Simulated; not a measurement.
## Minibands of CdBr2/SnSe2 superlattices: cost of one run

r2SCAN+D3(BJ) DFT, plane waves, PAW files. The cell holds 18 atoms.

input.yaml

```yaml
crystal:
  lattice:
    - [3.84, 0.0, 0.0]
    - [-1.92, 3.3255375505, 0.0]
    - [0.0, 0.0, 37.7856478978]
  atoms:
    - { symbol: Br, position: [0.3333333333, 0.6666666667, 0.0] }
    - { symbol: Cd, position: [0.0, 0.0, 0.0433351731] }
    - { symbol: Br, position: [0.6666666667, 0.3333333333, 0.0866703462] }
[... 9 atom lines left out ...]
    - { symbol: Se, position: [0.3333333333, 0.6666666667, 0.6698048672] }
    - { symbol: Sn, position: [0.0, 0.0, 0.7113085732] }
    - { symbol: Se, position: [0.6666666667, 0.3333333333, 0.7528122791] }
    - { symbol: Se, position: [0.3333333333, 0.6666666667, 0.833858067] }
    - { symbol: Sn, position: [0.0, 0.0, 0.875361773] }
    - { symbol: Se, position: [0.6666666667, 0.3333333333, 0.916865479] }
kpoints:
  mp_grid: { grid: [8, 8, 2] }
scf:
  occupations: { method: fixed }
  max_iter: 120
hamiltonian:
  xc: r2scan
  dispersion: d3bj
output:
  eigenvalues: false
  forces: true
relax:
  f_tol: 0.02
  max_steps: 40
```

Run with:

```sh
> dft run input.yaml --threads 4 --pin off --max-ram 10240MiB --backend cpu --events-out ev --progress --plain --runs-dir out
```

The cutoff in use is 500 eV. For reference, a run of the same kind (24 atoms, 20 k-points, 192 bands and 16,223 plane waves; 37 SCF cycles) took 94 s and 5.6 GiB on the same hardware.

What time and memory should one allow on 4 threads of AMD EPYC 9R45, shared host?

A cutoff of 500 eV is a sphere of radius 11.5 Å⁻¹, so a cell of 483 Å³ holds about V·G³/6π² = 12,249 plane waves. At two electrons a band, the 252 electrons need 126 bands, and 26 more are carried. Symmetry cuts the 8×8×2 mesh from 128 to 20 points. The run has 20 k-points, 152 bands and 12,047 plane waves. Taking the work of a cycle as k-points × spins × bands × plane waves, that is 0.59 times the reference, or 55 s at the reference's 37 cycles. The run needed 36 SCF cycles over 4 ionic steps, which makes it about 54 s. One copy of the wavefunctions takes 0.55 GiB at 16 bytes a coefficient, against 0.93 GiB in the reference; grids, projectors and work arrays come on top. Measured: about 52 s, with a peak of 3.8 GiB. The estimate holds within 25 %.

[Logs are printed without paths, hosts, clocks, repeated set-up lines and the standing remarks that a program may print on its own settings, such as how far it seeks lower states.]

[Hosts, paths, dates, database ids (printed as entryN), source tags and the programs' standing remarks are cut or masked in the printed files.]
